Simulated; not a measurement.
## How BaTiO3 absorbs and reflects light

Aim: the dielectric function of BaTiO3, and the optical constants that follow from it.

Main program and level: unnamed code; DFT, PBE, plane-wave PAW, default files, scalar-relativistic, independent-particle optical response without local fields.

**1. Starting point**

It takes space group Pm-3m (No. 221, cubic). The conventional cell has a = 4.006 Å, b = 4.006 Å, c = 4.006 Å, α = 90.00°, β = 90.00°, γ = 90.00°. Nearest to Ba lie 12 O at 2.83 Å. Nearest to Ti lie 6 O at 2.00 Å. Nearest to O lie 2 Ti at 2.00 Å and 4 Ba at 2.83 Å. Farther neighbours and most contacts between anions are not listed.

**2. Ground state and bands**

The self-consistent density comes first; it also tells whether there is a gap, which decides the occupations and the need for a Drude term.

This step: DFT, PBE, plane-wave PAW, default files, scalar-relativistic, ground state.

The input, input.yaml:

```yaml
crystal:
  lattice:
    - [4.006, 0.0, 0.0]
    - [0.0, 4.006, 0.0]
    - [0.0, 0.0, 4.006]
  atoms:
    - { symbol: Ba, position: [0.5, 0.5, 0.5] }
    - { symbol: Ti, position: [0.0, 0.0, 0.0] }
    - { symbol: O, position: [0.0, 0.0, 0.5] }
    - { symbol: O, position: [0.0, 0.5, 0.0] }
    - { symbol: O, position: [0.5, 0.0, 0.0] }
kpoints:
  mp_grid: { grid: [6, 6, 6] }
  band_path:
    path:
      - [[0.0, 0.0, 0.0], [0.0, 0.5, 0.0], [0.5, 0.5, 0.0], [0.0, 0.0, 0.0], [0.5, 0.5, 0.5], [0.0, 0.5, 0.0]]
      - [[0.5, 0.5, 0.0], [0.5, 0.5, 0.5]]
    npoints: 10
scf:
  occupations: { method: fermi_dirac, width: 0.05 }
  n_extra_bands: 9
hamiltonian:
  xc: pbe
  pseudopotentials: { kind: paw }
output:
  forces: true
  stress: true
  populations: true
  write_bands: true
  write_density: true
  write_potential: true
  elf: true
  volumetric_format: npy
```

The run is started by

```bash
> dft run input.yaml --threads 4 --pin off --max-ram 8192MiB --backend cpu --events-out ev --progress --plain --runs-dir out
```

Numbers of over 12 decimals in the logs are rounded to 6 here.

The log of the run:

```text
scf.n_extra_bands = 9 over 20 filled bands (N_el = 40.0): the run solves 29 bands
Engine: dft, x86_64-unknown-linux-gnu
Pseudopotentials: kind: paw
Pseudopotential: Ba, paw, valence charge 10, recommended cutoff 420 eV (normal), Ba.paw
Pseudopotential: Ti, paw, valence charge 12, recommended cutoff 420 eV (normal), Ti.paw
Pseudopotential: O, paw, valence charge 6, recommended cutoff 420 eV (normal), O.paw
Functional definition: PBE
  parameter kappa = 0.804
  parameter beta = 0.066725
  exchange = pbe_x(kappa = kappa, mu = beta*pi^2/3)
  correlation = pbe_c(beta = beta)
Crystal: 5 atoms, lattice volume = 64.288 Å³
Basis set: ecut = 420 eV, 1237 PW (Γ), exchange–correlation on 54×54×54 points (8 copies of the dense FFT grid, shifted against one another)
Bands: 29, of which v1, the nominal top of the filled ones, is band 20 counted from 1 (19 counted from 0)
Symmetry: 48 space group operations
Space group: Pm-3m (ITA 221), of the structure as read, at distance tolerance 4.0e-5 Å
k-points: 20 of 216
Non-local potential: Ba, projectors of the file, l = 0: 3, l = 1: 2, l = 2: 2, l = 3: 2
Non-local potential: Ti, projectors of the file, l = 0: 3, l = 1: 2, l = 2: 3, l = 3: 1
Non-local potential: O, projectors of the file, l = 0: 2, l = 1: 2, l = 2: 1
PAW form: soft (Blöchl's): semilocal exchange-correlation on the pseudo side does not see the compensation charge
PAW one-centre angular grid: Ba, 194 points (default); XC on 64 Gauss nodes
PAW one-centre angular grid: Ti, 590 points (default); XC on 64 Gauss nodes
PAW one-centre angular grid: O, 110 points (default); XC on 64 Gauss nodes
Initial density: superposition of atomic densities (neutral atoms: chi_scale 0, normalization atom), corrected by the library's trained network
Initial wavefunctions: pseudopotential atomic-orbital guess
Functional: x = pbe(κ = 0.804, μ = 0.219515), c = pbe(β = 0.066725)
SCF iter   1: F=—  HF=-10159.561596 eV  |F-HF|=—  |Δ(HF+E_count)|=         —  Δρ=1.56e-3  dr2=7.92e-4  ethr=1.77e-3  ⟨swp⟩=6.7  Hψ=3004  notcnv=0  defer=5
preconditioner: auto → Resta (q_TF=auto, 2.521 Å⁻¹)  ε∞=4.7  [insulator: Δε(μ)=1.792 eV  Ē_g=13.561 eV  σ=0.050 eV  W_gap=1.00  n_scr=18 (ndim 8)  ℏωp=26.2 eV  f_vac=0.000  D(μ)=0.00/eV (n_scr^D=0)  ε∞_Penn≈4.7]
SCF iter   2: F=—  HF=-10159.561946 eV  |F-HF|=—  |Δ(HF+E_count)|=   3.50e-4  Δρ=7.80e-4  dr2=2.18e-4  ethr=1.98e-6  ⟨swp⟩=2.0  Hψ=1070  notcnv=0  defer=24
SCF iter   3: F=—  HF=-10159.562079 eV  |F-HF|=—  |Δ(HF+E_count)|=   1.34e-4  Δρ=1.97e-4  dr2=2.36e-5  ethr=5.44e-7  ⟨swp⟩=2.8  Hψ=834  notcnv=0  defer=24
SCF iter   4: F=—  HF=-10159.562850 eV  |F-HF|=—  |Δ(HF+E_count)|=   7.71e-4  Δρ=6.79e-5  dr2=3.29e-6  ethr=5.91e-8  ⟨swp⟩=2.1  Hψ=891  notcnv=0  defer=24
SCF iter   5: F=—  HF=-10159.562850 eV  |F-HF|=—  |Δ(HF+E_count)|=   5.98e-7  Δρ=1.74e-5  dr2=2.07e-7  ethr=8.23e-9  ⟨swp⟩=2.0  Hψ=820  notcnv=0  defer=24
SCF iter   6: F=-10159.562850 eV  HF=-10159.562850 eV  |F-HF|=3.06e-9  |Δ(HF+E_count)|=   1.03e-8  Δρ=4.03e-6  dr2=8.06e-9  ethr=2.50e-10  ⟨swp⟩=13.9  Hψ=4426  notcnv=0
SCF 1 converged in 6 iterations: F = -10159.562850 eV  dr2 = 8.06e-9
  greatest PAW one-centre occupation: 0.999 electrons in one spin orbital (limit 2), on the Ti atom at site 1 (counted from 0), in its partial waves of l = 0
NSCF: frozen V_eff on 62 k-points
SCF converged after 6 iterations
Free energy (F): -10159.562850 eV
Harris-Foulkes:  -10159.562850 eV  (|F-HF|=3.06e-9)
Internal energy: -10159.562850 eV  (E = F + TS)
E sigma→0 (E₀):  -10159.562850 eV
Fermi energy:    11.182543 eV
--- Per-component energies (eV) ---
  E_band       = -141.683057
  E_kinetic    = 969.608511
  E_local      = -2096.798970  (includes V_loc(G=0)·N_el)
  E_nonlocal   = 203.395219
  E_hartree    = 818.450168
  E_xc         = -491.443236
  E_vxc        = -546.109131  (∫ρ·V_xc dr)
  E_paw        = -6744.375672  (= ΣΔE_a)
  E_vpaw       = -308.690332  (= ΣTr[D̂ρ^β])
  E_aug_tail   = 0.007333  (compensation charges beyond the density's cutoff)
  E_ewald      = -2818.406203
  E_smearing   = -0.000000  (= −TS)
  E_closure    = -0.000000  (closes the sum)
  Σ components = -10159.562850   (vs F -10159.562850, Δ=0.00e0)
--- Forces (eV/Å), atoms counted from 1 ---
  atom   1  Ba     0.00000000     0.00000000     0.00000000
  atom   2  Ti    -0.00000000     0.00000000    -0.00000000
  atom   3  O      0.00000000    -0.00000000    -0.00000000
  atom   4  O      0.00000000    -0.00000000     0.00000000
  atom   5  O      0.00000000    -0.00000000     0.00000000
  max |Σ_I F_I| component: 2.28e-29 eV/Å
--- Stress (GPa, compression-positive) ---
        1.654238       0.000000       0.000000
        0.000000       1.654238      -0.000000
        0.000000       0.000000       1.654238
  P = ⅓ Tr σ = 1.6542 GPa (16.542 kbar)
--- Band table (eV; the first three rows and the last of 20) ---
  k-point 0: bands = [... 16 lower, 9.1620, 10.1580, 10.1580, 10.1580, 12.0710, 12.0710, 12.0710, 14.2174, ... 5 higher]
  k-point 1: bands = [... 16 lower, 8.9494, 9.5364, 9.9751, 9.9751, 12.1019, 12.5807, 12.5807, 14.2187, ... 5 higher]
  k-point 2: bands = [... 16 lower, 8.5799, 8.6981, 9.7072, 9.7072, 12.1653, 13.4099, 13.4099, 14.2211, ... 5 higher]
  k-point 19: bands = [... 16 lower, 7.9289, 10.2664, 10.2664, 10.2664, 14.4588, 14.4588, 14.4588, 17.0936, ... 5 higher]
--- Löwdin populations: 5 sites ---
  site symbol       q [e]
     0     Ba      8.2274
     1     Ti     10.7796
     2      O      6.8787
     3      O      6.8787
     4      O      6.8787
  spilling = 0.008920 (of n_electrons = 40.000000)
```

The job ended after 7.3 s (4 threads of Intel Xeon Platinum 8259CL at 2.50GHz (Skylake/Cascade Lake), shared host; peak memory 0.48 GiB; 12 s of CPU time).

The column dr2 measures how far the density is from self-consistency, as an energy; F and HF (Harris–Foulkes) agree once it is small.

Read-outs, printed or worked out from the files:

* free energy: -10159.5628 eV
* Fermi energy: 11.18 eV
* gap by band count: 1.805 eV
* electrons: 40
* symmetry operations: 48
* pressure: 1.654 GPa
* volume: 64.29 Å³
* gap on the path: 1.805 eV
* least direct gap on the path: 1.913 eV

There is a gap, 1.80 eV on the path, so no carriers' term is needed. The cell is left with a pressure of 1.7 GPa, as it stands unrelaxed at this level.

Electronic bands along the path, in eV, zero at the Fermi level; v1 is the highest filled band, c1 the lowest empty one:

| point | v4 | v3 | v2 | v1 | c1 | c2 | c3 | c4 |
| --- | --- | --- | --- | --- | --- | --- | --- | --- |
| Γ | -2.02 | -1.02 | -1.02 | -1.02 | 0.89 | 0.89 | 0.89 | 3.04 |
| halfway | -2.43 | -2.11 | -1.35 | -1.35 | 0.95 | 1.83 | 1.83 | 3.04 |
| X | -2.72 | -2.72 | -1.59 | -1.59 | 1.01 | 2.60 | 2.60 | 3.04 |
| halfway | -2.25 | -2.17 | -1.99 | -1.39 | 1.88 | 2.61 | 2.73 | 3.70 |
| M | -2.61 | -1.75 | -1.75 | -0.96 | 2.62 | 2.62 | 3.04 | 3.88 |
| halfway | -2.37 | -1.91 | -1.83 | -1.37 | 1.79 | 1.92 | 2.18 | 3.60 |
| Γ | -2.02 | -1.02 | -1.02 | -1.02 | 0.89 | 0.89 | 0.89 | 3.04 |
| halfway | -3.21 | -1.60 | -1.60 | -1.50 | 2.27 | 2.29 | 2.29 | 5.01 |
| R | -3.25 | -0.92 | -0.92 | -0.92 | 3.28 | 3.28 | 3.28 | 5.91 |
| halfway | -3.03 | -1.79 | -1.48 | -1.40 | 2.38 | 2.82 | 2.84 | 4.97 |
| X | -2.72 | -2.72 | -1.59 | -1.59 | 1.01 | 2.60 | 2.60 | 3.04 |
| jump to M | -2.61 | -1.75 | -1.75 | -0.96 | 2.62 | 2.62 | 3.04 | 3.88 |
| halfway | -3.34 | -1.42 | -1.42 | -0.94 | 2.92 | 2.92 | 3.15 | 5.30 |
| R | -3.25 | -0.92 | -0.92 | -0.92 | 3.28 | 3.28 | 3.28 | 5.91 |

Electrostatic potential energy in the ac plane at fractional y = 0.000, with atoms of Ti and O within 0.2 Å of it. With pseudopotentials it is smooth inside the atoms' cores, unlike the true potential.

Values in eV, 14 rows by 14 columns, each cell a mean:
```
-29 -27 -18  -3   6 -11 -30 -34 -25  -5   6  -7 -24 -28
-25 -22 -11   3  10   5 -14 -18  -7   8   8   0 -17 -24
 -9  -6   3   9  13  14  13  11  13  14  12   8   0  -7
  5   7  10  12  14  15  15  15  15  15  14  12   8   6
-10  -2  12  14  15  15  15  15  15  15  15  14   8  -5
-31 -22   4  14  15  15  14  14  14  15  15  13  -7 -25
-37 -31  -5  13  15  14  14  14  14  15  15  11 -18 -34
-35 -28  -1  14  15  14  14  14  14  15  15  13 -14 -30
-16  -8  11  14  15  15  14  14  15  15  15  14   5 -11
  4   7  11  13  15  15  15  15  15  15  14  13  10   6
 -5  -2   6  10  13  14  14  13  14  14  12   9   3  -3
-20 -17  -5   6  11  11  -1  -5   4  12  10   3 -11 -18
-28 -27 -17  -2   7  -8 -28 -31 -22  -2   7  -6 -22 -27
-29 -28 -20  -5   4 -16 -35 -37 -31 -10   5  -9 -25 -29
```
Atoms in or near the plane, at fractional coordinates: Ti at (0.00, 0.00), O at (0.00, 0.50), O at (0.50, 0.00).

Valence density in the ac plane at fractional y = 0.000, with atoms of Ti and O within 0.2 Å of it. It is the smooth field of the valence electrons, not physical close to the nuclei.

Values in units of 1e0 e/Å³, 14 rows by 14 columns, each cell a mean:
```
8.7 6.8 2.4 0.7 0.8 2.1 5.1 6.0 3.9 1.7 0.6 0.9 4.0 7.5
5.0 3.5 1.0 0.4 0.5 1.1 2.4 2.9 1.9 0.9 0.4 0.5 1.8 4.0
1.1 0.8 0.3 0.2 0.2 0.4 0.6 0.7 0.5 0.3 0.2 0.2 0.5 0.9
0.7 0.6 0.3 0.2 0.1 0.2 0.2 0.2 0.2 0.2 0.1 0.2 0.4 0.6
2.1 1.5 0.6 0.3 0.1 0.1 0.1 0.1 0.1 0.1 0.2 0.3 0.9 1.7
4.9 3.4 1.1 0.4 0.1 0.1 0.0 0.0 0.1 0.1 0.2 0.5 1.9 3.9
7.2 5.3 1.7 0.5 0.1 0.1 0.0 0.0 0.0 0.1 0.2 0.7 2.9 6.0
6.2 4.4 1.4 0.5 0.1 0.1 0.0 0.0 0.0 0.1 0.2 0.6 2.4 5.1
2.7 1.8 0.7 0.3 0.1 0.1 0.1 0.1 0.1 0.1 0.2 0.4 1.1 2.1
1.0 0.8 0.4 0.2 0.1 0.1 0.1 0.1 0.1 0.1 0.1 0.2 0.5 0.8
0.9 0.6 0.3 0.2 0.2 0.3 0.5 0.5 0.4 0.3 0.2 0.2 0.4 0.7
3.0 2.0 0.6 0.3 0.4 0.7 1.4 1.7 1.1 0.6 0.3 0.3 1.0 2.4
8.0 6.0 2.0 0.6 0.8 1.8 4.4 5.3 3.4 1.5 0.6 0.8 3.5 6.8
9.7 8.0 3.0 0.9 1.0 2.7 6.2 7.2 4.9 2.1 0.7 1.1 5.0 8.7
```
Atoms in or near the plane, at fractional coordinates: Ti at (0.00, 0.00), O at (0.00, 0.50), O at (0.50, 0.00).

**3. Spectrum**

With the density converged, the vertical transitions are summed over the zone.

This step: DFT, PBE, plane-wave PAW, default files, scalar-relativistic, independent-particle optical response without local fields.

input.yaml, the sections that differ from step 2:

```yaml
kpoints:
  mp_grid: { grid: [6, 6, 6] }
scf:
  occupations: { method: fixed }
output:
  optics:
    e_range: [0, 20]
    de: 0.05
    sigma: 0.1
    nscf_kmesh: { grid: [6, 6, 6] }
    bands: { spectra_wanted_up_to: 20 }
# crystal, hamiltonian: as in step 2
```

The log of the run:

```text
[...]
Crystal: 5 atoms, lattice volume = 64.288 Å³
Basis set: ecut = 420 eV, 1237 PW (Γ)
Bands: 25, of which v1, the nominal top of the filled ones, is band 20 counted from 1 (19 counted from 0)
Symmetry: 48 space group operations
[...]
k-points: 20 of 216
[...]
SCF iter   1: F=—  HF=-10159.561821 eV  |F-HF|=—  |Δ(HF+E_count)|=         —  Δρ=1.53e-3  dr2=7.41e-4  ethr=1.77e-3  ⟨swp⟩=4.3  Hψ=2109  notcnv=0  defer=41
[...]
SCF iter   9: F=-10159.562211 eV  HF=-10159.562211 eV  |F-HF|=0.00e0  |Δ(HF+E_count)|=  4.55e-11  Δρ=3.90e-8  dr2=1.75e-12  ethr=1.00e-12  ⟨swp⟩=9.1  Hψ=2098  notcnv=0
SCF 1 converged in 9 iterations: F = -10159.562211 eV  dr2 = 1.75e-12
[...]
NSCF: frozen V_eff on 20 k-points
output.optics: what the bands over the 56 summed would add to eps1, eps2 and the energy-loss function is held between a lower and an upper bound (7 Lanczos steps). eps1, eps2 and their loss function (loss_summed_bands) are given on every row as the summed bands alone make them. Along an axis, on a row where the two bounds hold the loss function to about 1 % of the greater of itself and 0.5 % of |1/eps|, its cell (loss_completed) is given, with the completed eps1 and eps2 that it is formed of (a cell that is left empty reads nan in the table and null in the record). The two bounds hold it so along every axis on all 401 rows up to 20.000 eV. [rest of the remark cut]
SCF converged after 9 iterations
Free energy (F): -10159.562211 eV
[...]
Internal energy: -10159.562211 eV  (E = F + TS)
E sigma→0 (E₀):  -10159.562211 eV
Fermi energy:    10.266221 eV
[...]
--- Band table (eV; the first three rows and the last of 20) ---
  k-point 0: bands = [... 16 lower, 9.1619, 10.1580, 10.1580, 10.1580, 12.0713, 12.0713, 12.0713, 14.2164, ... 1 higher]
  k-point 1: bands = [... 16 lower, 8.9493, 9.5363, 9.9751, 9.9751, 12.1021, 12.5810, 12.5810, 14.2177, ... 1 higher]
  k-point 2: bands = [... 16 lower, 8.5798, 8.6979, 9.7072, 9.7072, 12.1656, 13.4101, 13.4101, 14.2200, ... 1 higher]
  k-point 19: bands = [... 16 lower, 7.9289, 10.2662, 10.2662, 10.2662, 14.4591, 14.4591, 14.4591, 17.0935, ... 1 higher]
```

It took 14 s on 4 threads; peak memory 0.87 GiB; 51 s of CPU time.

This step gave:

| Property | Result |
| --- | --- |
| electronic dielectric constant ε∞, mean over x, y and z (by symmetry where fewer were run) | 6.836 |
| absorption onset, first axis (α over 10⁴ cm⁻¹, or the direct gap if that lies higher) | 1.933 eV |
| main peak of Im epsilon, first axis | 4.251 eV |
| centre of weight of the strongest loss peak in the window | 13.36 eV |
| photocurrent from vertical transitions in a film 500 nm thick on a perfect mirror (two passes), AM1.5G, no front reflection, all carriers collected | 15.83 mA/cm² |
| least direct gap on the mesh | 1.913 eV |
| bands summed | 56 |
| spectra valid up to | 26.98 eV |
| program's estimate of the k-sum error in Im epsilon | 0.12 % |
| electrons in the f-sum | 26.48 |

The Im ε, any direction by photon energy; read off at these points:

| photon energy (eV) | Im ε, any direction |
| --- | --- |
| 1.50 | 0 |
| 2.00 | 0.578 |
| 2.50 | 2.53 |
| 3.00 | 4.12 |
| 3.50 | 6.42 |
| 4.00 | 9.59 |
| 4.25 | 9.84 |
| 4.50 | 5.57 |
| 5.00 | 3.56 |
| 5.50 | 2.77 |
| 6.00 | 2.52 |
| 6.50 | 4.08 |
| 7.00 | 4.64 |
| 7.50 | 3.59 |
| 8.00 | 3.83 |
| 8.50 | 5.06 |
| 8.80 | 5.41 |
| 9.00 | 4.80 |
| 9.50 | 4.09 |
| 10.00 | 4.71 |
| 10.50 | 4.44 |
| 11.00 | 3.58 |
| 11.50 | 2.75 |
| 12.00 | 2.68 |
| 12.50 | 1.35 |
| 13.00 | 1.17 |
| 13.50 | 0.999 |
| 14.00 | 0.768 |
| 14.50 | 0.399 |
| 15.00 | 0.446 |
| 15.50 | 1.27 |
| 16.00 | 1.16 |
| 16.50 | 1.31 |
| 17.00 | 2.10 |
| 17.50 | 2.72 |
| 18.00 | 4.14 |
| 18.50 | 4.65 |
| 19.00 | 5.05 |
| 19.50 | 3.04 |
| 20.00 | 2.22 |

The Re ε, any direction by photon energy:

| photon energy (eV) | Re ε, any direction |
| --- | --- |
| 0.0 | 6.84 |
| 0.5 | 6.91 |
| 1.0 | 7.15 |
| 1.5 | 7.68 |
| 2.0 | 9.13 |
| 2.5 | 9.86 |
| 3.0 | 9.54 |
| 3.5 | 8.35 |
| 4.0 | 6.23 |
| 4.5 | 0.364 |
| 5.0 | 1.48 |
| 5.5 | 2.71 |
| 6.0 | 3.48 |
| 6.5 | 4.03 |
| 7.0 | 3.16 |
| 7.5 | 2.48 |
| 8.0 | 3.40 |
| 8.5 | 2.74 |
| 9.0 | 1.29 |
| 9.5 | 1.39 |
| 10.0 | 0.728 |
| 10.5 | -0.210 |
| 11.0 | 0.00431 |
| 11.5 | -0.0375 |
| 12.0 | -0.984 |
| 12.5 | -0.502 |
| 13.0 | 0.0268 |
| 13.5 | 0.387 |
| 14.0 | 0.665 |
| 14.5 | 1.07 |
| 15.0 | 1.86 |
| 15.5 | 2.27 |
| 16.0 | 2.02 |
| 16.5 | 2.47 |
| 17.0 | 2.89 |
| 17.5 | 2.98 |
| 18.0 | 2.35 |
| 18.5 | 0.939 |
| 19.0 | 0.0178 |
| 19.5 | -1.55 |
| 20.0 | -0.970 |

Loss function −Im 1/ε at q → 0, any direction against energy loss; read off at these points:

| energy loss (eV) | loss function −Im 1/ε at q → 0, any direction |
| --- | --- |
| 1.50 | 0 |
| 2.00 | 0.00690 |
| 2.50 | 0.0244 |
| 3.00 | 0.0382 |
| 3.50 | 0.0579 |
| 4.00 | 0.0733 |
| 4.50 | 0.179 |
| 5.00 | 0.239 |
| 5.50 | 0.185 |
| 6.00 | 0.137 |
| 6.50 | 0.124 |
| 7.00 | 0.147 |
| 7.50 | 0.188 |
| 8.00 | 0.146 |
| 8.50 | 0.153 |
| 9.00 | 0.194 |
| 9.50 | 0.219 |
| 10.00 | 0.207 |
| 10.50 | 0.224 |
| 11.00 | 0.279 |
| 11.50 | 0.364 |
| 12.00 | 0.329 |
| 12.50 | 0.651 |
| 13.00 | 0.856 |
| 13.20 | 0.957 |
| 13.50 | 0.870 |
| 14.00 | 0.744 |
| 14.50 | 0.306 |
| 15.00 | 0.122 |
| 15.50 | 0.188 |
| 15.75 | 0.272 |
| 16.00 | 0.214 |
| 16.50 | 0.168 |
| 17.00 | 0.164 |
| 17.50 | 0.167 |
| 18.00 | 0.183 |
| 18.50 | 0.206 |
| 19.00 | 0.198 |
| 19.50 | 0.261 |
| 20.00 | 0.378 |

The reflectivity at normal incidence, any direction has structure finer than the step of the table below, so its rows give means over 0.5 eV, whole bins alone (the curve runs from 0 to 20 eV). Peaks (eV: height): 4.35: 39.1, 7.00: 22.5, 10.60: 31.4, 12.10: 34.4, 19.45: 39.5.

Reflectivity at normal incidence, any direction against photon energy; means over each step:

photon energy (eV), reflectivity at normal incidence, any direction (%) and a bar:
```
      0.5       20.2 ###############
      1.0       20.8 ################
      1.5       22.1 #################
      2.0       25.1 ###################
      2.5       27.3 #####################
      3.0       28.5 ######################
      3.5       30.6 ########################
      4.0       34.7 ###########################
      4.5       32.2 #########################
      5.0       19.8 ###############
      5.5       14.7 ###########
      6.0       15.4 ###########
      6.5       20.5 ###############
      7.0       21.8 ################
      7.5       18.9 ##############
      8.0       19.7 ###############
      8.5       23.9 ##################
      9.0       25.7 ####################
      9.5       22.8 #################
     10.0       26.3 ####################
     10.5       28.9 ######################
     11.0       25.9 ####################
     11.5       24.6 ###################
     12.0       31.8 ########################
     12.5       27.3 #####################
     13.0       16.0 ############
     13.5        9.2 ######
     14.0        5.4 ###
     14.5        1.4 
     15.0        3.2 #
     15.5        6.9 ####
     16.0        6.3 ####
     16.5        8.0 #####
     17.0       11.7 ########
     17.5       15.2 ###########
     18.0       21.3 ################
     18.5       25.6 ####################
     19.0       31.1 ########################
     19.5       38.6 ##############################
```

Values under 1 per cm are given as 1. The absorption coefficient, any direction by photon energy:

| photon energy (eV) | absorption coefficient, any direction (1/cm) |
| --- | --- |
| 0.000 | 1 |
| 0.500 | 1 |
| 1.000 | 1 |
| 1.500 | 1 |
| 2.000 | 19366 |
| 2.500 | 1.0e5 |
| 3.000 | 2.0e5 |
| 3.500 | 3.7e5 |
| 4.000 | 6.5e5 |
| 4.500 | 7.4e5 |
| 5.000 | 5.5e5 |
| 5.500 | 4.3e5 |
| 6.000 | 3.9e5 |
| 6.500 | 6.1e5 |
| 7.000 | 7.9e5 |
| 7.500 | 7.4e5 |
| 8.000 | 7.5e5 |
| 8.500 | 1.1e6 |
| 9.000 | 1.2e6 |
| 9.500 | 1.2e6 |
| 10.000 | 1.4e6 |
| 10.500 | 1.6e6 |
| 11.000 | 1.5e6 |
| 11.500 | 1.4e6 |
| 12.000 | 1.7e6 |
| 12.500 | 1.2e6 |
| 13.000 | 1.0e6 |
| 13.500 | 8.0e5 |
| 14.000 | 5.9e5 |
| 14.500 | 2.8e5 |
| 15.000 | 2.5e5 |
| 15.500 | 6.4e5 |
| 16.000 | 6.4e5 |
| 16.500 | 6.8e5 |
| 17.000 | 1.0e6 |
| 17.500 | 1.3e6 |
| 18.000 | 2.0e6 |
| 18.500 | 2.6e6 |
| 19.000 | 3.1e6 |
| 19.500 | 3.1e6 |
| 20.000 | 2.6e6 |

At chosen wavelengths:

| wavelength (nm) | n | k | R (%) | 1/α |
| --- | --- | --- | --- | --- |
| 633 | 3.00 | 0.067 | 25.1 | 749 nm |
| 532 | 3.11 | 0.276 | 26.7 | 153 nm |
| 450 | 3.06 | 0.559 | 27.2 | 64 nm |
| 405 | 3.16 | 0.705 | 29.0 | 46 nm |
| 365 | 3.11 | 0.986 | 30.4 | 29 nm |
| 308 | 2.92 | 1.657 | 35.6 | 15 nm |
| 193 | 2.25 | 0.881 | 20.7 | 17 nm |

Rows near the edge hang on the gap, which this functional as a rule makes too small, and phonon-assisted absorption is left out.

A film 1 µm thick would pass 2 % of daylight and look red, dark in transmission (x = 0.683, y = 0.317). A larger true gap would move the edge to shorter wavelengths and change the colour.

The f-sum over the summed bands holds 26.5 of the cell's 40 electrons outside the frozen cores, 16 of which lie in bands more than 12 eV below the Fermi level, whose transitions come at higher energies. Up to 20 eV the strength has a mean oscillator energy of 8.1 eV, well above the main peak, so higher transitions carry much of it.

(Continued in part 2 of 2.)

[Logs are printed without paths, hosts, clocks, repeated set-up lines and the standing remarks that a program may print on its own settings, such as how far it seeks lower states.]

[Hosts, paths, dates, database ids (printed as entryN), source tags and the programs' standing remarks are cut or masked in the printed files.]
